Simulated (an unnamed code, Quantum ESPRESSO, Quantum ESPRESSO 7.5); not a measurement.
# The work function of Al(100), 5 layers, one monolayer of H on hollow sites, level by level

Aim: the work function of each face of Al(100), 5 layers, one monolayer of H on hollow sites, and how it moves with functional, pseudopotentials and boundary condition.

Program: Quantum ESPRESSO 7.5. Level of theory: plane-wave DFT, PBE, GBRV ultrasoft pseudopotentials (geometry and cross-check by the unnamed code with PAW datasets; geometry under PBE). Results are calculated unless marked as measured.

## Step 1: The structure

The cell holds 6 atoms: 5 Al and 1 H. Cell: a = 2.864 Å, b = 2.864 Å, c = 27.100 Å, α = 90.0°, β = 90.0°, γ = 90.0°. It derives from Al. Vacuum lies along c.

## Step 2: Geometry from the unnamed code

The geometry comes first, from a plane-wave PAW code, so that the later runs on this slab share one structure.

File input.yaml:

```yaml
crystal:
  lattice:
    - [2.8637824638, 0.0, 0.0]
    - [0.0, 2.8637824638, 0.0]
    - [0.0, 0.0, 27.1]
  atoms:
    - { symbol: Al, position: [0.0, 0.0, 0.3062730627] }
    - { symbol: Al, position: [0.5, 0.5, 0.38099631] }
    - { symbol: Al, position: [0.0, 0.0, 0.4557195572] }
    - { symbol: Al, position: [0.5, 0.5, 0.5304428044] }
    - { symbol: Al, position: [0.0, 0.0, 0.6051660517] }
    - { symbol: H, position: [0.5, 0.5, 0.6312585528] }
kpoints:
  mp_grid: { grid: [8, 8, 1] }
hamiltonian:
  xc: pbe
scf:
  occupations: { method: fermi_dirac, width: 0.1 }
  convergence: { dr2_threshold: 1.0e-08 }
efield:
  axis: 3
  dipole_correction: true
  ramp_position: 0.97
  ramp_width: 0.04
relax:
  f_tol: 0.01
  constraints: [{ sites: [0, 1, 2] }]
output:
  write_potential: true
  write_density: true
  volumetric_format: npy
```

Run with:

```bash
$ dft run input.yaml --threads 2 --pin off --max-ram 4096MiB --backend cpu --events-out ev --progress --plain --runs-dir out
```

Numbers of over 12 decimals in the logs are rounded to 6 here.

Log:

```text
Engine: dft, aarch64-unknown-linux-gnu
Pseudopotentials: kind: paw
Pseudopotential: Al, paw, valence charge 3, recommended cutoff 420 eV (normal), Al.paw
Pseudopotential: H, paw, valence charge 1, recommended cutoff 420 eV (normal), H.paw
Functional definition: PBE
  parameter kappa = 0.804
  parameter beta = 0.066725
  exchange = pbe_x(kappa = kappa, mu = beta*pi^2/3)
  correlation = pbe_c(beta = beta)
Crystal: 6 atoms, lattice volume = 222.254 Å³
Basis set: ecut = 420 eV, 4343 PW (Γ), exchange–correlation on 40×40×384 points (8 copies of the dense FFT grid, shifted against one another)
Bands: 14, of which v1, the nominal top of the filled ones, is band 8 counted from 1 (7 counted from 0)
Symmetry: 8 space group operations
Space group: P4mm (ITA 99), of the structure as read, at distance tolerance 6.1e-5 Å
k-points: 15 of 64
Non-local potential: Al, projectors of the file, l = 0: 2, l = 1: 2, l = 2: 1
Non-local potential: H, projectors of the file, l = 0: 2, l = 1: 1
PAW form: soft (Blöchl's): semilocal exchange-correlation on the pseudo side does not see the compensation charge
PAW one-centre angular grid: Al, 110 points (default); XC on 64 Gauss nodes
PAW one-centre angular grid: H, 110 points (default); XC on 64 Gauss nodes
Initial density: superposition of atomic densities (neutral atoms: chi_scale 0, normalization atom), corrected by the library's trained network
Initial wavefunctions: pseudopotential atomic-orbital guess
Functional: x = pbe(κ = 0.804, μ = 0.219515), c = pbe(β = 0.066725)
SCF iter   1: F=—  HF=-2701.957121 eV  |F-HF|=—  |Δ(HF+E_count)|=         —  Δρ=1.98e-3  dr2=1.31e-1  ethr=1.77e-3  p=0.008 e·Å  D=6.62e-3 V/Å  ΔV_dip=-0.18 eV  dr2_dipole=4.11e-2  V_vac-E_F(+/−)=4.07/4.25 eV  ⟨swp⟩=8.3  Hψ=1674  notcnv=0
efield: sawtooth ramp at fractional position 0.9700 (set: `efield.ramp_position`, or a place that a band, a saddle search or an elastic batch's reference lends), width 0.0400; the density the first Hamiltonian is built on has a dipole p = 0.008 e·Å; the dipole correction subtracts the counter field D = 6.62e-3 V/Å, which shifts the + side's vacuum level by -0.18 eV against the − side's; the planar-averaged density in the ramp window peaks in size at 1.3e-5 e/Å³
preconditioner: auto → LDOS  [metal: Δε(μ)=0.102 eV  Ē_g=6.892 eV  σ=0.100 eV  W_gap=0.25  n_scr=14 (ndim 8)  ℏωp=10.0 eV  f_vac=0.520  D(μ)=3.07/eV (n_scr^D=12)  β→1.0]
SCF iter   2: F=—  HF=-2701.950246 eV  |F-HF|=—  |Δ(HF+E_count)|=   6.87e-3  Δρ=1.01e-3  dr2=1.21e-2  ethr=8.16e-4  p=0.018 e·Å  D=1.44e-2 V/Å  ΔV_dip=-0.39 eV  dr2_dipole=3.07e-3  V_vac-E_F(+/−)=3.91/4.30 eV  ⟨swp⟩=1.9  Hψ=364  notcnv=0  defer=3
SCF iter   3: F=—  HF=-2701.950236 eV  |F-HF|=—  |Δ(HF+E_count)|=   1.01e-5  Δρ=3.56e-4  dr2=1.94e-3  ethr=7.57e-5  p=0.016 e·Å  D=1.34e-2 V/Å  ΔV_dip=-0.36 eV  dr2_dipole=4.66e-4  V_vac-E_F(+/−)=3.92/4.29 eV  ⟨swp⟩=2.7  Hψ=333  notcnv=0  defer=3
SCF iter   4: F=—  HF=-2701.950037 eV  |F-HF|=—  |Δ(HF+E_count)|=   2.00e-4  Δρ=5.20e-5  dr2=5.65e-5  ethr=1.21e-5  p=0.016 e·Å  D=1.33e-2 V/Å  ΔV_dip=-0.36 eV  dr2_dipole=2.08e-5  V_vac-E_F(+/−)=3.91/4.27 eV  ⟨swp⟩=2.1  Hψ=292  notcnv=0  defer=3
SCF iter   5: F=—  HF=-2701.950316 eV  |F-HF|=—  |Δ(HF+E_count)|=   2.80e-4  Δρ=1.68e-5  dr2=1.24e-6  ethr=3.53e-7  p=0.016 e·Å  D=1.31e-2 V/Å  ΔV_dip=-0.35 eV  dr2_dipole=2.26e-8  V_vac-E_F(+/−)=3.91/4.27 eV  ⟨swp⟩=2.3  Hψ=303  notcnv=0  defer=3
SCF iter   6: F=—  HF=-2701.950324 eV  |F-HF|=—  |Δ(HF+E_count)|=   7.40e-6  Δρ=2.97e-6  dr2=4.76e-8  ethr=7.78e-9  p=0.016 e·Å  D=1.30e-2 V/Å  ΔV_dip=-0.35 eV  dr2_dipole=3.33e-9  V_vac-E_F(+/−)=3.91/4.26 eV  ⟨swp⟩=2.5  Hψ=350  notcnv=0  defer=3
SCF iter   7: F=-2701.950324 eV  HF=-2701.950324 eV  |F-HF|=1.00e-8  |Δ(HF+E_count)|=   4.72e-8  Δρ=5.86e-7  dr2=1.55e-9  ethr=6.25e-11  p=0.016 e·Å  D=1.30e-2 V/Å  ΔV_dip=-0.35 eV  dr2_dipole=1.67e-11  V_vac-E_F(+/−)=3.91/4.26 eV  ⟨swp⟩=9.7  Hψ=1355  notcnv=0
SCF 1 converged in 7 iterations: F = -2701.950324 eV  dr2 = 1.55e-9
  greatest PAW one-centre occupation: 0.478 electrons in one spin orbital (limit 2), on the Al atom at site 0 (counted from 0), in its partial waves of l = 0
relax step   1: F+E_penalty+E_count = -2701.95032366 eV  Δ(F+E_penalty+E_count) = +0.000e0 eV  max|allowed force component| = 1.311e-1 eV/Å  Δτ_max = 0.0000 Å  (7 SCF iters, accepted)
Initial density: handed on by an earlier stage of this run
Initial wavefunctions: those handed on with the density
iter 1 solved again at ethr=9.55e-5 eV; its pass at ethr=3.10e-3 eV (dr2=1.53e-2 eV) is discarded
SCF iter   1: F=—  HF=-2701.953264 eV  |F-HF|=—  |Δ(HF+E_count)|=         —  Δρ=1.42e-3  dr2=1.42e-2  ethr=9.55e-5  p=0.016 e·Å  D=1.30e-2 V/Å  ΔV_dip=-0.35 eV  dr2_dipole=3.55e-4  V_vac-E_F(+/−)=3.90/4.25 eV  ⟨swp⟩=1.3  Hψ=909  notcnv=0  defer=3
efield: sawtooth ramp at fractional position 0.9700 (set: `efield.ramp_position`, or a place that a band, a saddle search or an elastic batch's reference lends), width 0.0400; the density the first Hamiltonian is built on has a dipole p = 0.016 e·Å; the dipole correction subtracts the counter field D = 1.30e-2 V/Å, which shifts the + side's vacuum level by -0.35 eV against the − side's; the planar-averaged density in the ramp window peaks in size at 1.0e-6 e/Å³
preconditioner: auto → LDOS  [metal: Δε(μ)=0.043 eV  Ē_g=6.851 eV  σ=0.100 eV  W_gap=0.11  n_scr=14 (ndim 8)  ℏωp=10.0 eV  f_vac=0.519  D(μ)=3.23/eV (n_scr^D=12)  β→1.0]
SCF iter   2: F=—  HF=-2701.950481 eV  |F-HF|=—  |Δ(HF+E_count)|=   2.78e-3  Δρ=5.61e-4  dr2=2.00e-3  ethr=8.85e-5  p=0.013 e·Å  D=1.06e-2 V/Å  ΔV_dip=-0.29 eV  dr2_dipole=1.34e-4  V_vac-E_F(+/−)=3.98/4.27 eV  ⟨swp⟩=2.6  Hψ=345  notcnv=0  defer=3
SCF iter   3: F=—  HF=-2701.950467 eV  |F-HF|=—  |Δ(HF+E_count)|=   1.36e-5  Δρ=1.59e-4  dr2=3.84e-4  ethr=1.25e-5  p=0.013 e·Å  D=1.07e-2 V/Å  ΔV_dip=-0.29 eV  dr2_dipole=2.68e-5  V_vac-E_F(+/−)=3.98/4.27 eV  ⟨swp⟩=2.6  Hψ=341  notcnv=0  defer=3
SCF iter   4: F=—  HF=-2701.950441 eV  |F-HF|=—  |Δ(HF+E_count)|=   2.63e-5  Δρ=5.65e-5  dr2=6.17e-5  ethr=2.40e-6  p=0.013 e·Å  D=1.06e-2 V/Å  ΔV_dip=-0.29 eV  dr2_dipole=8.75e-6  V_vac-E_F(+/−)=3.98/4.27 eV  ⟨swp⟩=1.6  Hψ=252  notcnv=0  defer=3
SCF iter   5: F=—  HF=-2701.950676 eV  |F-HF|=—  |Δ(HF+E_count)|=   2.36e-4  Δρ=8.57e-6  dr2=1.60e-6  ethr=3.86e-7  p=0.013 e·Å  D=1.04e-2 V/Å  ΔV_dip=-0.28 eV  dr2_dipole=5.54e-7  V_vac-E_F(+/−)=3.99/4.27 eV  ⟨swp⟩=2.2  Hψ=286  notcnv=0  defer=3
SCF iter   6: F=—  HF=-2701.950688 eV  |F-HF|=—  |Δ(HF+E_count)|=   1.13e-5  Δρ=2.32e-6  dr2=8.84e-8  ethr=9.97e-9  p=0.013 e·Å  D=1.04e-2 V/Å  ΔV_dip=-0.28 eV  dr2_dipole=3.17e-8  V_vac-E_F(+/−)=3.99/4.27 eV  ⟨swp⟩=2.3  Hψ=303  notcnv=0  defer=3
SCF iter   7: F=-2701.950688 eV  HF=-2701.950688 eV  |F-HF|=4.23e-9  |Δ(HF+E_count)|=   6.34e-8  Δρ=4.33e-7  dr2=5.24e-10  ethr=6.25e-11  p=0.013 e·Å  D=1.04e-2 V/Å  ΔV_dip=-0.28 eV  dr2_dipole=4.65e-11  V_vac-E_F(+/−)=3.99/4.27 eV  ⟨swp⟩=9.5  Hψ=1334  notcnv=0
SCF 2 converged in 7 iterations: F = -2701.950688 eV  dr2 = 5.24e-10
relax step   2: F+E_penalty+E_count = -2701.95068775 eV  Δ(F+E_penalty+E_count) = -3.641e-4 eV  max|allowed force component| = 8.342e-2 eV/Å  Δτ_max = 0.0701 Å  (7 SCF iters, accepted)
SCF iter   1: F=—  HF=-2701.952985 eV  |F-HF|=—  |Δ(HF+E_count)|=         —  Δρ=7.65e-4  dr2=2.58e-3  ethr=2.88e-4  p=0.013 e·Å  D=1.04e-2 V/Å  ΔV_dip=-0.28 eV  dr2_dipole=8.54e-11  V_vac-E_F(+/−)=3.99/4.27 eV  ⟨swp⟩=2.5  Hψ=649  notcnv=0  defer=4
efield: sawtooth ramp at fractional position 0.9700 (set: `efield.ramp_position`, or a place that a band, a saddle search or an elastic batch's reference lends), width 0.0400; the density the first Hamiltonian is built on has a dipole p = 0.013 e·Å; the dipole correction subtracts the counter field D = 1.04e-2 V/Å, which shifts the + side's vacuum level by -0.28 eV against the − side's; the planar-averaged density in the ramp window peaks in size at 1.2e-6 e/Å³
preconditioner: auto → LDOS  [metal: Δε(μ)=0.084 eV  Ē_g=6.873 eV  σ=0.100 eV  W_gap=0.21  n_scr=14 (ndim 8)  ℏωp=10.0 eV  f_vac=0.519  D(μ)=3.15/eV (n_scr^D=12)  β→1.0]
SCF iter   2: F=—  HF=-2701.952329 eV  |F-HF|=—  |Δ(HF+E_count)|=   6.56e-4  Δρ=2.18e-4  dr2=2.25e-4  ethr=1.61e-5  p=0.015 e·Å  D=1.20e-2 V/Å  ΔV_dip=-0.33 eV  dr2_dipole=8.17e-6  V_vac-E_F(+/−)=3.94/4.27 eV  ⟨swp⟩=2.5  Hψ=446  notcnv=0  defer=4
SCF iter   3: F=—  HF=-2701.952369 eV  |F-HF|=—  |Δ(HF+E_count)|=   4.07e-5  Δρ=7.47e-5  dr2=7.12e-5  ethr=1.41e-6  p=0.015 e·Å  D=1.20e-2 V/Å  ΔV_dip=-0.33 eV  dr2_dipole=2.65e-6  V_vac-E_F(+/−)=3.94/4.27 eV  ⟨swp⟩=2.7  Hψ=363  notcnv=0  defer=4
SCF iter   4: F=—  HF=-2701.952613 eV  |F-HF|=—  |Δ(HF+E_count)|=   2.44e-4  Δρ=3.03e-5  dr2=1.33e-5  ethr=4.45e-7  p=0.015 e·Å  D=1.21e-2 V/Å  ΔV_dip=-0.33 eV  dr2_dipole=1.12e-6  V_vac-E_F(+/−)=3.94/4.27 eV  ⟨swp⟩=1.4  Hψ=249  notcnv=0  defer=4
SCF iter   5: F=—  HF=-2701.952613 eV  |F-HF|=—  |Δ(HF+E_count)|=   6.40e-7  Δρ=6.30e-6  dr2=4.78e-7  ethr=8.29e-8  p=0.015 e·Å  D=1.22e-2 V/Å  ΔV_dip=-0.33 eV  dr2_dipole=5.33e-8  V_vac-E_F(+/−)=3.93/4.27 eV  ⟨swp⟩=2.4  Hψ=296  notcnv=0  defer=4
SCF iter   6: F=—  HF=-2701.952622 eV  |F-HF|=—  |Δ(HF+E_count)|=   9.25e-6  Δρ=1.17e-6  dr2=2.29e-8  ethr=2.99e-9  p=0.015 e·Å  D=1.22e-2 V/Å  ΔV_dip=-0.33 eV  dr2_dipole=4.82e-9  V_vac-E_F(+/−)=3.93/4.27 eV  ⟨swp⟩=2.5  Hψ=332  notcnv=0  defer=4
SCF iter   7: F=-2701.952622 eV  HF=-2701.952622 eV  |F-HF|=9.76e-10  |Δ(HF+E_count)|=   1.79e-8  Δρ=1.91e-7  dr2=2.47e-10  ethr=6.25e-11  p=0.015 e·Å  D=1.22e-2 V/Å  ΔV_dip=-0.33 eV  dr2_dipole=4.24e-11  V_vac-E_F(+/−)=3.93/4.27 eV  ⟨swp⟩=9.0  Hψ=1252  notcnv=0
SCF 3 converged in 7 iterations: F = -2701.952622 eV  dr2 = 2.47e-10
relax step   3: F+E_penalty+E_count = -2701.95262191 eV  Δ(F+E_penalty+E_count) = -1.934e-3 eV  max|allowed force component| = 6.589e-3 eV/Å  Δτ_max = 0.0430 Å  (7 SCF iters, accepted)
NSCF: frozen V_eff on 15 k-points
the search or the solves at the SCF's close seem to have found levels that the self-consistency loop had missed (the run counts 1). By its estimate they hold under 1e-12 electrons; where the run keeps them, the occupations were computed again with them
WARN: The input density's exchange-correlation potential varies sharply where the density is thin. Do not read a vacuum level from v_tot or v_xc, or from such a field of the output density. On a cell that repeats whose density bears no net charge and no dipole along the vacuum's axis use v_es (v_loc + v_h of the components); under efield.dipole_correction with no amplitude use v_es + v_field, which holds any external [...]
SCF converged after 7 iterations
Free energy (F): -2701.952622 eV
Harris-Foulkes:  -2701.952622 eV  (|F-HF|=9.76e-10)
Internal energy: -2701.853884 eV  (E = F + TS)
E sigma→0 (E₀):  -2701.903253 eV
Entropy (-TS):   -0.098738 eV (-16.456 meV/atom)
Fermi energy:    0.514967 eV
Dipole field:    D = 0.012218 V/Å  (p = 0.015007 e·Å, saw-weighted, corrected)
Work function:   Φ+ = 3.9344 eV   Φ− = 4.2655 eV
Levels:          The Fermi level and band energies are counted from a zero that moves with the ramp; work functions are not
--- Per-component energies (eV) ---
  E_band       = -60.521585
  E_kinetic    = 122.614148
  E_local      = -4689.907329  (includes V_loc(G=0)·N_el)
  E_nonlocal   = 53.118589
  E_hartree    = 2312.521960
  E_xc         = -205.035961
  E_vxc        = -152.918128  (∫ρ·V_xc dr)
  E_paw        = -2336.820973  (= ΣΔE_a)
  E_vpaw       = -18.595935  (= ΣTr[D̂ρ^β])
  E_aug_tail   = -0.001024  (compensation charges beyond the density's cutoff)
  E_efield     = 0.000092  (sawtooth field / dipole correction)
  E_vefield    = 0.124080  (∫n·V_field dr)
  E_ewald      = 2041.656615
  E_smearing   = -0.098738  (= −TS)
  E_closure    = 0.000000  (closes the sum)
  Σ components = -2701.952622   (vs F -2701.952622, Δ=0.00e0)
--- Forces (eV/Å), atoms counted from 1 ---
  atom   1  Al     0.00000000     0.00000000    -0.04938838
  atom   2  Al     0.00000000     0.00000000     0.13544666
  atom   3  Al    -0.00000000     0.00000000    -0.08613886
  atom   4  Al    -0.00000000     0.00000000    -0.00656363
  atom   5  Al     0.00000000     0.00000000     0.00658920
  atom   6  H      0.00000000     0.00000000     0.00005536
  max |Σ_I F_I| component: 3.44e-7 eV/Å
--- Band table (eV; the first three rows and the last of 15) ---
  k-point 0: bands = [... 4 lower, -4.2422, -2.0224, 1.2473, 3.2957, 4.2370, 4.9291, 5.0730, 6.0357, ... 2 higher]
  k-point 1: bands = [... 4 lower, -3.9781, -1.7632, 1.5006, 2.8260, 3.3413, 3.7547, 4.4213, 4.7214, ... 2 higher]
  k-point 2: bands = [... 4 lower, -3.2056, -1.0060, -0.5071, 0.2016, 1.3911, 2.3163, 3.1456, 4.4599, ... 2 higher]
  k-point 14: bands = [... 4 lower, -1.3168, -0.8044, -0.6213, -0.0648, -0.0523, -0.0523, 0.7666, 1.7055, ... 2 higher]
--- Relaxed structure (3 steps of the walk, 3 accepted, 0 SCFs on fresh bases) ---
  F+E_penalty+E_count = -2701.95262191 eV   max|allowed force component| = 6.589e-3 eV/Å
  atoms:
    - { symbol: Al, position: [0.0, 0.0, 0.3062730627] }
    - { symbol: Al, position: [0.5, 0.5, 0.380996] }
    - { symbol: Al, position: [0.0, 0.0, 0.455720] }
    - { symbol: Al, position: [0.5, 0.5, 0.529604] }
    - { symbol: Al, position: [0, 0.0, 0.605261] }
    - { symbol: H, position: [0.5, 0.5, 0.632258] }
```

It took 5.4 s on 2 threads of Arm Neoverse V2, shared host; peak memory 0.37 GiB.

Relaxation path:

```csv
step,energy less that of the first step (eV),largest force component (eV/Å)
1,0.0000,0.1311
2,-0.0004,0.0834
3,-0.0023,0.0066
```

The atoms that moved most (Å):

```csv
atom,dx,dy,dz,length
H6,0.000,0.000,0.027,0.027
Al4,0.000,0.000,-0.023,0.023
```

Final coordinates:

```xyz
6
Lattice="2.8638 0.0000 0.0000 0.0000 2.8638 0.0000 0.0000 0.0000 27.1000" Properties=species:S:1:pos:R:3
Al    0.0000    0.0000    8.3000
Al    1.4319    1.4319   10.3250
Al    0.0000    0.0000   12.3500
Al    1.4319    1.4319   14.3523
Al    0.0000    0.0000   16.4026
H     1.4319    1.4319   17.1342
```

 Held were the atoms numbered 1, 2 and 3; the forces quoted are those on the free ones.

Read from the output:

| Quantity | Value |
| --- | --- |
| free energy | -2701.9526 eV |
| energy at zero smearing | -2701.9033 eV |
| smearing term TS | 0.09874 eV |
| Fermi energy | 0.5150 eV |
| symmetry operations | 8 |
| work function of the upper face | 3.934 eV |
| work function of the lower face | 4.266 eV |
| dipole along the normal | 0.01501 e·Å |

(Continued in part 2 of 6.)

[Logs are printed without paths, hosts, clocks, repeated set-up lines and the standing remarks that a program may print on its own settings, such as how far it seeks lower states.]

[Hosts, paths, dates, database ids (printed as entryN), source tags and the programs' standing remarks are cut or masked in the printed files.]

[Maps of the electrostatic potential energy from the unnamed code leave out the sawtooth potential of an applied field or a dipole correction, so their vacuum need not be flat; planar profiles and work functions include it.]
